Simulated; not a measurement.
# CsPbCl3 (model cell, started as cubic perovskite with Pb in the octahedra), mode at Γ of 17.4i cm⁻¹, pattern of space group no. 15: energy from the parent against largest atomic shift, fitted and tested on a withheld row

System: CsPbCl3 (model cell, started as cubic perovskite with Pb in the octahedra), mode at Γ of 17.4i cm⁻¹, pattern of space group no. 15, 2 Cs, 2 Pb and 6 Cl in the cell. Cell as run: a = 7.914, b = 7.914, c = 7.914 Å, angles 121.2, 121.2, 88.0°, 10 atoms. From the study “CsPbCl3 in I4/mcm, a phase reached by a soft mode: following an unstable mode”.

Method: DFT PBEsol, scalar-relativistic, plane waves, PAW; PAW set soft_1. Settings shared by all rows: cutoff 420 eV, 6×6×6 k-mesh. How so shallow a well moves with the k mesh was not tested. Of the 2 patterns followed to their end from this parent, this one ends 0.0704 meV/atom above the lowest, C2/m. Another end point lies within 1 meV/atom; how such a difference moves with mesh and cutoff was not tested. Each path keeps the symmetry of its pattern, so a lower phase may lie along a pattern not tried. Spin-orbit coupling is left out, which can matter for the heavy elements here. The starting cell was built on a prototype and not taken from a measurement, so the phase need not exist.

The table, with one value held back:

| largest atomic shift (Å) | energy from the parent (meV/atom) |
| --- | --- |
| 0 | 0.000 |
| 0.04 | ? |
| 0.08 | -0.052 |
| 0.14 | -0.096 |
| 0.22 | 0.113 |
| 0.32 | 1.705 |
| 0.45 | 9.320 |

Q: Choose a law, fit it, and give the withheld energy from the parent (largest atomic shift = 0.04 Å).

**Law.** Measured from the parent, where it is zero, the energy is expanded in even powers of the amplitude, as for a mode whose two signs are alike. In symbols, E = c2 u² + c4 u⁴ + c6 u⁶, with energy from the parent in meV/atom.

**Fit.** Least squares on 5 rows gives c2 = -9.60664, c4 = 237.71 and c6 = 182.779.

| largest atomic shift (Å) | computed | fit | computed − fit |
| --- | --- | --- | --- |
| 0.08 | -0.052 | -0.0517 | -0.0003 |
| 0.14 | -0.096 | -0.0956 | -0.0004 |
| 0.22 | 0.113 | 0.1126 | 0.0004 |
| 0.32 | 1.705 | 1.7051 | -0.0001 |
| 0.45 | 9.320 | 9.3200 | 0.0000 |

The quadratic term is negative, so the parent is unstable along this mode; the fit's minimum lies at u = 0.141 Å, 0.0956 meV/atom down.

**Prediction.** At largest atomic shift = 0.04 Å the law predicts -0.0148 meV/atom. The computed value is -0.015 meV/atom, within one unit of its last digit of the prediction. The row lies between zero, where the law vanishes, and the first fitted row, so this is an interpolation. The miss is of the size of the rounding of the printed values.

Measured cost of this study's runs, whether or not they are used above (PBEsol, CsPbCl3, cutoff 420 eV), all on 4 threads of Arm Neoverse V1, shared host:

| run | atoms | k-mesh | q-mesh | runs | wall time |
| --- | --- | --- | --- | --- | --- |
| SCF | 5 | 4×4×4 | – | 2 | 1.3 to 5.8 s each |
| cell relaxation | 5 | 4×4×4 | – | 3 | 2.5 to 6.6 s each |
| DFPT phonons | 5 | 4×4×4 | – | 1 | 48 s |
| cell relaxation | 5 | 8×8×8 | – | 1 | 11 s |
| DFPT phonons | 5 | 8×8×8 | – | 1 | 2.8 min |
| DFPT phonons | 5 | 8×8×8 | 2×2×2 | 1 | 6.8 min |
| SCF | 10 | 6×6×6 | – | 43 | 6.4 to 24 s each |
| cell relaxation | 10 | 6×6×6 | – | 8 | 25 to 96 s each |
| DFPT phonons | 10 | 6×6×6 | – | 3 | 15 to 26 min each |

[Hosts, paths, dates, database ids (printed as entryN), source tags and the programs' standing remarks are cut or masked in the printed files.]
